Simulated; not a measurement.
# Electron–phonon scattering in BaNiPt in the AlB2 type

Wanted: the electron–phonon coupling λ, α²F(ω) and the phonon-limited resistivity of BaNiPt in the AlB2 type, on meshes from cheap to dear.

Calculated with an electronic-structure code; DFT PBEsol, scalar-relativistic, plane waves, PAW; PAW set soft_1.

The structure was built from a prototype and need not be the compound's stable phase.

### Step 1. The structure

Symmetry: P-6m2, No. 187, hexagonal system. Conventional cell: a = 4.612 Å, b = 4.612 Å, c = 4.843 Å, α = 90.00°, β = 90.00°, γ = 120.00°. Ba has 6 Pt at 3.60 Å and 6 Ni at 3.60 Å nearest. Pt has 3 Ni at 2.66 Å and 6 Ba at 3.60 Å nearest. Ni has 3 Pt at 2.66 Å and 6 Ba at 3.60 Å nearest. Farther neighbours are not listed.

Structure file:

```cif
data_structure
_symmetry_space_group_name_H-M 'P-6m2'
_symmetry_Int_Tables_number 187
_cell_length_a 4.6122
_cell_length_b 4.6122
_cell_length_c 4.8428
_cell_angle_alpha 90.000
_cell_angle_beta 90.000
_cell_angle_gamma 120.000
_cell_volume 89.22
loop_
_atom_site_label
_atom_site_type_symbol
_atom_site_symmetry_multiplicity
_atom_site_Wyckoff_symbol
_atom_site_fract_x
_atom_site_fract_y
_atom_site_fract_z
_atom_site_occupancy
Ba1 Ba 1 a 0.00000 0.00000 0.00000 1
Pt1 Pt 1 d 0.33333 0.66667 0.50000 1
Ni1 Ni 1 f 0.66667 0.33333 0.50000 1
```

### Step 2. Rough relaxation

The start is far from rest, so a relaxation with loose thresholds does the first part.

The input, input.yaml:

```yaml
crystal:
  lattice:
    - [4.61219, 0.0, 0.0]
    - [-2.30609, 3.99427, 0.0]
    - [0.0, 0.0, 4.8428]
  atoms:
    - { symbol: Ba, position: [0.0, 0.0, 0.0] }
    - { symbol: Pt, position: [0.33333333, 0.66666667, 0.5] }
    - { symbol: Ni, position: [0.66666667, 0.33333333, 0.5] }
kpoints:
  mp_grid: { grid: [6, 6, 4] }
hamiltonian:
  xc: pbesol
  pseudopotentials: { kind: paw, paw: { folder: soft_1 }, xc_functional: pbe }
scf:
  occupations: { method: gaussian, width: 0.1 }
output:
  forces: true
  stress: true
  eigenvalues: true
relax:
  adjacent_minimum: "off"
  f_tol: 0.05
  max_steps: 80
  cell: { stress_tol: 0.5 }
```

Run with:

```bash
$ dft run input.yaml --threads 4 --pin off --max-ram 12288MiB --backend cpu --events-out ev --progress --plain --runs-dir out
```

Numbers of over 12 decimals in the logs are rounded to 6 here.

What it wrote:

```text
The last accepted step is kept in <dir> (removed where the run ends without a failure and the disk answers)
Engine: dft, x86_64-unknown-linux-gnu
Pseudopotentials: kind: paw
Pseudopotential: Ba, paw, valence charge 10, recommended cutoff 420 eV (normal), soft_1/Ba.paw
Pseudopotential: Pt, paw, valence charge 18, recommended cutoff 420 eV (normal), soft_1/Pt.paw
Pseudopotential: Ni, paw, valence charge 18, recommended cutoff 420 eV (normal), soft_1/Ni.paw
Functional definition: PBEsol
  exchange = pbesol_x
  correlation = pbesol_c
Crystal: 3 atoms, lattice volume = 89.216 Å³
Basis set: ecut = 420 eV, 1739 PW (Γ), exchange–correlation on 64×64×72 points (8 copies of the dense FFT grid, shifted against one another)
Bands: 28, of which v1, the nominal top of the filled ones, is band 23 counted from 1 (22 counted from 0)
Symmetry: 12 space group operations
Space group: P-6m2 (ITA 187), of the structure as read, at distance tolerance 4.5e-5 Å
k-points: 21 of 144 (time reversal used)
Non-local potential: Ba, projectors of the file, l = 0: 3, l = 1: 2, l = 2: 2, l = 3: 2
Non-local potential: Pt, projectors of the file, l = 0: 3, l = 1: 2, l = 2: 2, l = 3: 1
Non-local potential: Ni, projectors of the file, l = 0: 3, l = 1: 2, l = 2: 3, l = 3: 1
PAW form: soft (Blöchl's): semilocal exchange-correlation on the pseudo side does not see the compensation charge
PAW frozen core: Ba, regenerated for the run's functional, and the local potential with it (the file was generated under x = pbe(κ = 0.804, μ = 0.219515), c = pbe(β = 0.066725))
PAW frozen core: Pt, regenerated for the run's functional, and the local potential with it (the file was generated under x = pbe(κ = 0.804, μ = 0.219515), c = pbe(β = 0.066725))
PAW frozen core: Ni, regenerated for the run's functional, and the local potential with it (the file was generated under x = pbe(κ = 0.804, μ = 0.219515), c = pbe(β = 0.066725))
PAW one-centre angular grid: Ba, 194 points (default); XC on 64 Gauss nodes
PAW one-centre angular grid: Pt, 590 points (default); XC on 64 Gauss nodes
PAW one-centre angular grid: Ni, 590 points (default); XC on 64 Gauss nodes
Initial density: superposition of atomic densities (chi_scale 0.1, normalization cell, long waves kept (reshape's long-wave potential 0.00 eV rms))
Initial wavefunctions: pseudopotential atomic-orbital guess
Functional: x = pbesol(κ = 0.804, μ = 0.123457), c = pbesol(β = 0.046)
SCF iter   1: F=—  HF=-24063.305270 eV  |F-HF|=—  |Δ(HF+E_count)|=         —  Δρ=2.62e-1  dr2=1.15e2  ethr=3.10e-3  ⟨swp⟩=8.6  Hψ=3075  notcnv=0
preconditioner: auto → Kerker (q_TF=auto, 2.443 Å⁻¹)  [metal: Δε(μ)=0.017 eV  Ē_g=6.857 eV  σ=0.100 eV  W_gap=0.10  n_scr=20 (ndim 8)  ℏωp=20.8 eV  f_vac=0.000  D(μ)=5.60/eV (n_scr^D=58)]
SCF iter   2: F=—  HF=-24055.770175 eV  |F-HF|=—  |Δ(HF+E_count)|=    7.54e0  Δρ=1.17e-1  dr2=1.98e1  ethr=3.10e-3  ⟨swp⟩=4.2  Hψ=1518  notcnv=0  defer=3
SCF iter   3: F=—  HF=-24053.599224 eV  |F-HF|=—  |Δ(HF+E_count)|=    2.17e0  Δρ=5.17e-2  dr2=3.50e0  ethr=3.10e-3  ⟨swp⟩=3.0  Hψ=1373  notcnv=0  defer=7
SCF iter   4: F=—  HF=-24053.235056 eV  |F-HF|=—  |Δ(HF+E_count)|=   3.64e-1  Δρ=9.87e-3  dr2=2.65e-1  ethr=3.10e-3  ⟨swp⟩=2.6  Hψ=931  notcnv=0  defer=7
SCF iter   5: F=—  HF=-24053.178427 eV  |F-HF|=—  |Δ(HF+E_count)|=   5.66e-2  Δρ=6.49e-3  dr2=5.86e-2  ethr=5.76e-4  ⟨swp⟩=3.7  Hψ=1230  notcnv=0  defer=10
SCF iter   6: F=—  HF=-24053.169894 eV  |F-HF|=—  |Δ(HF+E_count)|=   8.53e-3  Δρ=3.18e-3  dr2=7.39e-3  ethr=1.27e-4  ⟨swp⟩=2.0  Hψ=665  notcnv=0  defer=10
SCF iter   7: F=—  HF=-24053.168770 eV  |F-HF|=—  |Δ(HF+E_count)|=   1.12e-3  Δρ=6.88e-4  dr2=7.79e-4  ethr=1.61e-5  ⟨swp⟩=1.0  Hψ=578  notcnv=0  defer=10
SCF iter   8: F=—  HF=-24053.168547 eV  |F-HF|=—  |Δ(HF+E_count)|=   2.23e-4  Δρ=4.81e-4  dr2=2.09e-4  ethr=1.69e-6  ⟨swp⟩=2.0  Hψ=858  notcnv=0  defer=10
SCF iter   9: F=—  HF=-24053.168543 eV  |F-HF|=—  |Δ(HF+E_count)|=   4.05e-6  Δρ=2.03e-4  dr2=4.21e-5  ethr=4.54e-7  ⟨swp⟩=2.2  Hψ=766  notcnv=0  defer=10
SCF iter  10: F=—  HF=-24053.168536 eV  |F-HF|=—  |Δ(HF+E_count)|=   6.56e-6  Δρ=6.48e-5  dr2=4.96e-6  ethr=9.14e-8  ⟨swp⟩=1.0  Hψ=588  notcnv=0  defer=10
SCF iter  11: F=—  HF=-24053.168536 eV  |F-HF|=—  |Δ(HF+E_count)|=   3.69e-7  Δρ=9.17e-6  dr2=1.85e-7  ethr=1.08e-8  ⟨swp⟩=2.0  Hψ=679  notcnv=0  defer=10
SCF iter  12: F=-24053.168536 eV  HF=-24053.168536 eV  |F-HF|=1.37e-8  |Δ(HF+E_count)|=   4.86e-9  Δρ=4.24e-6  dr2=2.47e-8  ethr=2.17e-10  ⟨swp⟩=8.4  Hψ=2569  notcnv=0
SCF 1 converged in 12 iterations: F = -24053.168536 eV  dr2 = 2.47e-8
  greatest PAW one-centre occupation: 1.001 electrons in one spin orbital (limit 2), on the Ni atom at site 2 (counted from 0), in its partial waves of l = 1
relax step   1: F+E_penalty+E_count = -24053.16853581 eV  Δ(F+E_penalty+E_count) = +0.000e0 eV  max|allowed force component| = 6.476e-17 eV/Å  Δτ_max = 0.0000 Å  P = -11.811 GPa  Ω = 89.216 Å³  (12 SCF iters, dr2 threshold 1.00e-7 eV, accepted)
Crystal: 3 atoms, lattice volume = 78.649 Å³
Basis set: ecut = 420 eV, 1545 PW (Γ), exchange–correlation on 64×64×72 points (8 copies of the dense FFT grid, shifted against one another)
Initial density: handed on by an earlier stage of this run
Initial wavefunctions: those handed on with the density
iter 1 solved again at ethr=1.72e-3 eV; its pass at ethr=3.10e-3 eV (dr2=7.93e-1 eV) is discarded
SCF iter   1: F=—  HF=-24054.020212 eV  |F-HF|=—  |Δ(HF+E_count)|=         —  Δρ=2.22e-2  dr2=7.94e-1  ethr=1.72e-3  ⟨swp⟩=1.0  Hψ=3767  notcnv=0
preconditioner: auto → Kerker (q_TF=auto, 2.495 Å⁻¹)  [metal: Δε(μ)=0.104 eV  Ē_g=6.703 eV  σ=0.100 eV  W_gap=0.45  n_scr=20 (ndim 8)  ℏωp=22.2 eV  f_vac=0.000  D(μ)=1.07/eV (n_scr^D=2)]
SCF iter   2: F=—  HF=-24053.927668 eV  |F-HF|=—  |Δ(HF+E_count)|=   9.25e-2  Δρ=1.05e-2  dr2=1.94e-1  ethr=1.72e-3  ⟨swp⟩=1.6  Hψ=604  notcnv=0
SCF iter   3: F=—  HF=-24053.899875 eV  |F-HF|=—  |Δ(HF+E_count)|=   2.78e-2  Δρ=1.95e-3  dr2=5.25e-3  ethr=4.22e-4  ⟨swp⟩=2.0  Hψ=806  notcnv=0
SCF iter   4: F=—  HF=-24053.898456 eV  |F-HF|=—  |Δ(HF+E_count)|=   1.42e-3  Δρ=5.47e-4  dr2=5.03e-4  ethr=1.14e-5  ⟨swp⟩=2.2  Hψ=1096  notcnv=0
SCF iter   5: F=—  HF=-24053.898383 eV  |F-HF|=—  |Δ(HF+E_count)|=   7.27e-5  Δρ=2.60e-4  dr2=7.67e-5  ethr=1.09e-6  ⟨swp⟩=2.1  Hψ=802  notcnv=0
SCF iter   6: F=—  HF=-24053.898427 eV  |F-HF|=—  |Δ(HF+E_count)|=   4.43e-5  Δρ=1.28e-4  dr2=1.02e-5  ethr=1.67e-7  ⟨swp⟩=2.4  Hψ=875  notcnv=0
SCF iter   7: F=—  HF=-24053.898427 eV  |F-HF|=—  |Δ(HF+E_count)|=   7.28e-7  Δρ=5.07e-5  dr2=1.44e-6  ethr=2.22e-8  ⟨swp⟩=2.0  Hψ=863  notcnv=0
SCF iter   8: F=-24053.898427 eV  HF=-24053.898426 eV  |F-HF|=9.31e-9  |Δ(HF+E_count)|=   7.35e-8  Δρ=1.04e-5  dr2=1.34e-7  ethr=6.52e-10  ⟨swp⟩=8.6  Hψ=2798  notcnv=0
SCF 2 converged in 8 iterations: F = -24053.898427 eV  dr2 = 1.34e-7
relax step   2: F+E_penalty+E_count = -24053.89842651 eV  Δ(F+E_penalty+E_count) = -7.299e-1 eV  max|allowed force component| = 2.421e-16 eV/Å  Δτ_max = 0.0000 Å  P = -8.330 GPa  Ω = 78.649 Å³  energy of the carried Pulay correction = +1.646e-3 eV  (8 SCF iters, dr2 threshold 3.00e-7 eV, accepted)
Crystal: 3 atoms, lattice volume = 68.881 Å³
Basis set: ecut = 420 eV, 1305 PW (Γ), exchange–correlation on 64×64×72 points (8 copies of the dense FFT grid, shifted against one another)
iter 1 solved again at ethr=1.42e-3 eV; its pass at ethr=3.10e-3 eV (dr2=6.51e-1 eV) is discarded
SCF iter   1: F=—  HF=-24054.318760 eV  |F-HF|=—  |Δ(HF+E_count)|=         —  Δρ=2.22e-2  dr2=6.54e-1  ethr=1.42e-3  ⟨swp⟩=1.0  Hψ=3917  notcnv=0
preconditioner: auto → Resta (q_TF=auto, 2.551 Å⁻¹)  ε∞=12.1  [insulator: Δε(μ)=0.216 eV  Ē_g=7.122 eV  σ=0.100 eV  W_gap=0.71  n_scr=20 (ndim 8)  ℏωp=23.7 eV  f_vac=0.000  D(μ)=0.97/eV (n_scr^D=2)  ε∞_Penn≈12.1]
SCF iter   2: F=—  HF=-24054.231399 eV  |F-HF|=—  |Δ(HF+E_count)|=   8.74e-2  Δρ=1.03e-2  dr2=1.47e-1  ethr=1.42e-3  ⟨swp⟩=1.9  Hψ=630  notcnv=0
preconditioner: auto → Kerker (q_TF=auto, 2.551 Å⁻¹)  [metal: Δε(μ)=0.107 eV  Ē_g=7.164 eV  σ=0.100 eV  W_gap=0.44  n_scr=20 (ndim 8)  ℏωp=23.7 eV  f_vac=0.000  D(μ)=0.90/eV (n_scr^D=2)]
SCF iter   3: F=—  HF=-24054.209191 eV  |F-HF|=—  |Δ(HF+E_count)|=   2.22e-2  Δρ=1.97e-3  dr2=2.96e-3  ethr=3.20e-4  ⟨swp⟩=2.0  Hψ=786  notcnv=0  defer=1
SCF iter   4: F=—  HF=-24054.208359 eV  |F-HF|=—  |Δ(HF+E_count)|=   8.31e-4  Δρ=8.58e-4  dr2=7.42e-4  ethr=6.43e-6  ⟨swp⟩=2.0  Hψ=1106  notcnv=0  defer=1
SCF iter   5: F=—  HF=-24054.208266 eV  |F-HF|=—  |Δ(HF+E_count)|=   9.39e-5  Δρ=5.60e-4  dr2=1.38e-4  ethr=1.61e-6  ⟨swp⟩=2.0  Hψ=787  notcnv=0  defer=1
SCF iter   6: F=—  HF=-24054.208322 eV  |F-HF|=—  |Δ(HF+E_count)|=   5.63e-5  Δρ=1.10e-4  dr2=1.21e-5  ethr=3.00e-7  ⟨swp⟩=2.1  Hψ=943  notcnv=0  defer=1
SCF iter   7: F=—  HF=-24054.208319 eV  |F-HF|=—  |Δ(HF+E_count)|=   2.42e-6  Δρ=3.48e-5  dr2=8.34e-7  ethr=2.64e-8  ⟨swp⟩=2.0  Hψ=907  notcnv=0  defer=1
SCF iter   8: F=-24054.208319 eV  HF=-24054.208319 eV  |F-HF|=1.57e-8  |Δ(HF+E_count)|=   1.29e-8  Δρ=1.13e-5  dr2=1.20e-7  ethr=6.52e-10  ⟨swp⟩=9.7  Hψ=3230  notcnv=0
SCF 3 converged in 8 iterations: F = -24054.208319 eV  dr2 = 1.20e-7
relax step   3: F+E_penalty+E_count = -24054.20831945 eV  Δ(F+E_penalty+E_count) = -3.099e-1 eV  max|allowed force component| = 3.207e-16 eV/Å  Δτ_max = 0.0000 Å  P = -0.066 GPa  Ω = 68.881 Å³  energy of the carried Pulay correction = +3.359e-3 eV  (8 SCF iters, dr2 threshold 3.00e-7 eV, accepted)
[...]
relax step   4: F+E_penalty+E_count = -24054.20921879 eV  Δ(F+E_penalty+E_count) = -8.993e-4 eV  max|allowed force component| = 3.192e-16 eV/Å  Δτ_max = 0.0000 Å  P = -0.009 GPa  Ω = 68.650 Å³  energy of the carried Pulay correction = +3.382e-3 eV  (6 SCF iters, dr2 threshold 3.00e-7 eV, accepted)
Basis set: ecut = 420 eV, 1305 PW (Γ), exchange–correlation on 60×60×64 points (8 copies of the dense FFT grid, shifted against one another)
Initial wavefunctions: pseudopotential atomic-orbital guess (no wavefunctions were taken with the density)
iter 1 solved again at ethr=2.24e-6 eV; its pass at ethr=3.10e-3 eV (dr2=1.03e-3 eV) is discarded
SCF iter   1: F=—  HF=-24054.204579 eV  |F-HF|=—  |Δ(HF+E_count)|=         —  Δρ=4.33e-4  dr2=3.00e-5  ethr=2.24e-6  ⟨swp⟩=2.3  Hψ=4012  notcnv=0
preconditioner: auto → Kerker (q_TF=auto, 2.552 Å⁻¹)  [metal: Δε(μ)=0.125 eV  Ē_g=7.203 eV  σ=0.100 eV  W_gap=0.47  n_scr=20 (ndim 8)  ℏωp=23.7 eV  f_vac=0.000  D(μ)=1.06/eV (n_scr^D=2)]
SCF iter   2: F=—  HF=-24054.204603 eV  |F-HF|=—  |Δ(HF+E_count)|=   2.44e-5  Δρ=3.32e-4  dr2=3.21e-5  ethr=6.52e-8  ⟨swp⟩=2.0  Hψ=1070  notcnv=0
SCF iter   3: F=—  HF=-24054.204593 eV  |F-HF|=—  |Δ(HF+E_count)|=   9.97e-6  Δρ=7.63e-5  dr2=2.07e-6  ethr=6.52e-8  ⟨swp⟩=1.2  Hψ=597  notcnv=0
SCF iter   4: F=—  HF=-24054.204620 eV  |F-HF|=—  |Δ(HF+E_count)|=   2.67e-5  Δρ=1.62e-5  dr2=1.14e-7  ethr=4.50e-9  ⟨swp⟩=2.0  Hψ=697  notcnv=0
SCF iter   5: F=—  HF=-24054.204620 eV  |F-HF|=—  |Δ(HF+E_count)|=   7.51e-8  Δρ=8.48e-6  dr2=5.21e-8  ethr=2.49e-10  ⟨swp⟩=2.0  Hψ=1071  notcnv=0
SCF iter   6: F=-24054.204620 eV  HF=-24054.204620 eV  |F-HF|=2.07e-9  |Δ(HF+E_count)|=   2.97e-9  Δρ=1.54e-6  dr2=2.14e-9  ethr=6.52e-12  ⟨swp⟩=3.5  Hψ=2313  notcnv=0
SCF 5 converged in 6 iterations: F = -24054.204620 eV  dr2 = 2.14e-9
relax step   5: F+E_penalty+E_count = -24054.20462013 eV  Δ(F+E_penalty+E_count) = +4.599e-3 eV  max|allowed force component| = 3.176e-16 eV/Å  Δτ_max = 0.0000 Å  P = -0.004 GPa  Ω = 68.650 Å³  stress off target by 8.20e-2 GPa  SCF on the basis re-selected at this cell (its energy is not comparable with the rows above)  (6 SCF iters)
basis re-selected at this cell: Δ(F+E_penalty+E_count) = +4.599e-3 eV, ΔP = +0.005 GPa vs the last step (what re-selecting the basis moved, of the pressure what is left beyond the Pulay correction that the steps carried, after the strain that the cell walked since its last selection, with what the two solves' SCF thresholds leave and, on support functions, any second-order correction that the steps lacked; it is no measure of the basis error at this ecutwfc). The dense FFT grid was sized anew with the basis: this SCF ran on 30×30×32 points, the steps before it on 32×32×36, so part of this shift can come from that change (see relax.cell in the input reference). [rest of the remark cut]
SCF converged after 6 iterations
Free energy (F): -24054.204620 eV
Harris-Foulkes:  -24054.204620 eV  (|F-HF|=2.07e-9)
Internal energy: -24054.199328 eV  (E = F + TS)
E sigma→0 (E₀):  -24054.201974 eV
Entropy (-TS):   -0.005292 eV (-1.764 meV/atom)
Fermi energy:    12.755944 eV
--- Per-component energies (eV) ---
  E_band       = -677.029385
  E_kinetic    = 1100.827308
  E_local      = -7123.837741  (includes V_loc(G=0)·N_el)
  E_nonlocal   = 190.145779
  E_hartree    = 3335.001542
  E_xc         = -539.491944
  E_vxc        = -544.138912  (∫ρ·V_xc dr)
  E_paw        = -16083.288640  (= ΣΔE_a)
  E_vpaw       = -970.026048  (= ΣTr[D̂ρ^β])
  E_aug_tail   = 0.002024  (compensation charges beyond the density's cutoff)
  E_ewald      = -4934.193413
  E_core_change = 0.635758  (= ΣΔE_core)
  E_smearing   = -0.005292  (= −TS)
  E_closure    = 0.000000  (closes the sum)
  Σ components = -24054.204620   (vs F -24054.204620, Δ=0.00e0)
--- Forces (eV/Å), atoms counted from 1 ---
  atom   1  Ba    -0.00000000    -0.00000000     0.00000000
  atom   2  Pt    -0.00000000    -0.00000000     0.00000000
  atom   3  Ni     0.00000000     0.00000000    -0.00000000
  max |Σ_I F_I| component: 4.63e-17 eV/Å
--- Stress (GPa, compression-positive) ---
       -0.046609      -0.000000      -0.000000
       -0.000000      -0.046609      -0.000000
       -0.000000      -0.000000       0.082049
  P = ⅓ Tr σ = -0.0037 GPa (-0.037 kbar)
--- Band table (eV; the first three rows and the last of 21) ---
  k-point 0: bands = [... 19 lower, 11.1712, 11.9878, 12.0475, 12.0475, 15.1950, 15.4122, 15.4122, 16.0319, ... 1 higher]
  k-point 1: bands = [... 19 lower, 11.1073, 12.1083, 12.1806, 12.1806, 13.4932, 16.0031, 16.0031, 16.7226, ... 1 higher]
  k-point 2: bands = [... 19 lower, 11.0701, 11.3918, 12.2724, 12.2963, 12.2963, 17.0974, 17.0974, 17.6339, ... 1 higher]
  k-point 20: bands = [... 19 lower, 11.6930, 12.0054, 12.4111, 12.6145, 13.2475, 14.6951, 14.7701, 15.0358, ... 1 higher]
--- Relaxed structure (4 steps of the walk, 4 accepted, 1 SCFs on fresh bases) ---
  F+E_penalty+E_count = -24054.20462013 eV   max|allowed force component| = 3.176e-16 eV/Å   (the final SCF, on the basis selected at the relaxed cell)
  cell:  # Å, volume = 68.6500 Å³
    - [4.171096, -2.6106736495198634e-6, 0]
    - [-2.085546, 3.612276, -1.1441274342003846e-17]
    - [0, -1.3871810781255456e-17, 4.556270]
  atoms:
    - { symbol: Ba, position: [0, 0, 0] }
    - { symbol: Pt, position: [0.333333, 0.666667, 0.5] }
    - { symbol: Ni, position: [0.666667, 0.333333, 0.5] }
```

The job ended after 13 s (4 threads of Intel Xeon Platinum 8488C (Sapphire Rapids), shared host; peak memory 0.53 GiB).

This run has no spin polarisation, although Ni can carry a moment.

The steps of the relaxation:

```tsv
step	energy less that of the first step (eV)	largest force component (eV/Å)	pressure (GPa)	volume (Å³)
1	0.0000	0.0000	-11.81	89.22
2	-0.7299	0.0000	-8.33	78.65
3	-1.0398	0.0000	-0.07	68.88
4	-1.0407	0.0000	-0.01	68.65
5*	-1.0361	0.0000	0.00	68.65
```

Relaxation steps marked * repeat the geometry before them on a plane-wave basis chosen anew for their cell, so energy and pressure can jump there.

The run keeps the 12 symmetry operations that it works with, so distortions that break them were not tested.

```tsv
conventional cell, symmetrised	before	after	change
a (Å)	4.612	4.171	-9.6 %
b (Å)	4.612	4.171	-9.6 %
c (Å)	4.843	4.556	-5.9 %
volume (Å³/atom)	29.74	22.88	-23.1 %
```

The relaxed structure:

```cif
data_structure
_symmetry_space_group_name_H-M 'P 1'
_symmetry_Int_Tables_number 1
_cell_length_a 4.1711
_cell_length_b 4.1711
_cell_length_c 4.5563
_cell_angle_alpha 90.000
_cell_angle_beta 90.000
_cell_angle_gamma 120.000
_cell_volume 68.65
loop_
_atom_site_label
_atom_site_type_symbol
_atom_site_fract_x
_atom_site_fract_y
_atom_site_fract_z
_atom_site_occupancy
Ba1 Ba 0.00000 0.00000 0.00000 1
Pt2 Pt 0.33333 0.66667 0.50000 1
Ni3 Ni 0.66667 0.33333 0.50000 1
```

This step gave:

```yaml
pressure: -0.003723 GPa
volume_per_atom: 22.88 Å³/atom
metallic_on_mesh: yes
gap_on_the_k_mesh: 0 eV
```

The largest force is now zero by symmetry and the largest stress component 0.082 GPa.

### Step 3. Relaxing cell and atoms

Lattice constant and positions set the bands and the force constants, so the cell is relaxed first.

input.yaml, the sections that differ from step 2:

```yaml
crystal:
  lattice:
    - [4.1710961113, -2.6107e-06, 0.0]
    - [-2.0855457948, 3.6122764994, 0.0]
    - [0.0, 0.0, 4.5562696162]
  atoms:
    - { symbol: Ba, position: [0.0, 0.0, 0.0] }
    - { symbol: Pt, position: [0.3333333333, 0.6666666667, 0.5] }
    - { symbol: Ni, position: [0.6666666667, 0.3333333333, 0.5] }
kpoints:
  mp_grid: { grid: [9, 9, 6] }
relax:
  adjacent_minimum: "off"
  f_tol: 0.005
  max_steps: 80
  cell: { stress_tol: 0.05 }
# hamiltonian, scf, output: as in step 2
```

What it wrote:

```text
[the first part of the log is left out]
  E_paw        = -16083.234661  (= ΣΔE_a)
  E_vpaw       = -969.927824  (= ΣTr[D̂ρ^β])
  E_aug_tail   = 0.002019  (compensation charges beyond the density's cutoff)
  E_ewald      = -4937.428905
  E_core_change = 0.635758  (= ΣΔE_core)
  E_smearing   = -0.002476  (= −TS)
  E_closure    = 0.000000  (closes the sum)
  Σ components = -24054.207025   (vs F -24054.207025, Δ=0.00e0)
[...]
--- Stress (GPa, compression-positive) ---
        0.023768       0.000000      -0.000000
        0.000000       0.023768      -0.000000
       -0.000000      -0.000000       0.018541
  P = ⅓ Tr σ = 0.0220 GPa (0.220 kbar)
--- Band table (eV; the first three rows and the last of 48) ---
[...]
--- Relaxed structure (2 steps of the walk, 2 accepted, 1 SCFs on fresh bases) ---
[...]
cell:  # Å, volume = 68.5749 Å³
    - [4.171235, -2.6107392169573956e-6, 0.0]
    - [-2.085615, 3.612397, 0.0]
    - [0.0, 0.0, 4.550986]
  atoms:
    - { symbol: Ba, position: [0, 0, 0.0] }
    - { symbol: Pt, position: [0.333333, 0.666667, 0.5] }
    - { symbol: Ni, position: [0.666667, 0.333333, 0.5] }
```

It took 14 s on 4 threads; peak memory 0.52 GiB.

Step by step:

```tsv
step	energy less that of the first step (eV)	largest force component (eV/Å)	pressure (GPa)	volume (Å³)
1	0.0000	0.0000	-0.04	68.65
2	0.0000	0.0000	0.02	68.57
3	0.0000	0.0000	0.02	68.57
```

The log counts 1 steps on a newly chosen plane-wave basis, not all of them marked here; energy and pressure can jump at such steps.

```tsv
conventional cell, symmetrised	before	after	change
a (Å)	4.171	4.171	+0.0 %
b (Å)	4.171	4.171	+0.0 %
c (Å)	4.556	4.551	-0.1 %
volume (Å³/atom)	22.88	22.86	-0.1 %
```

Final coordinates:

```xyz
3
Lattice="4.1712 0.0000 0.0000 -2.0856 3.6124 0.0000 0.0000 0.0000 4.5510" Properties=species:S:1:pos:R:3 pbc="T T T"
Ba    0.0000    0.0000    0.0000
Pt    0.0000    2.4083    2.2755
Ni    2.0856    1.2041    2.2755
```

This step gave:

```yaml
pressure: 0.02203 GPa
volume_per_atom: 22.86 Å³/atom
```

The largest force is now zero by symmetry and the largest stress component 0.024 GPa.

(Part 1 of 4 ends here.)

[Logs are printed without paths, hosts, clocks, repeated set-up lines and the standing remarks that a program may print on its own settings, such as how far it seeks lower states.]

[Hosts, paths, dates, database ids (printed as entryN), source tags and the programs' standing remarks are cut or masked in the printed files.]
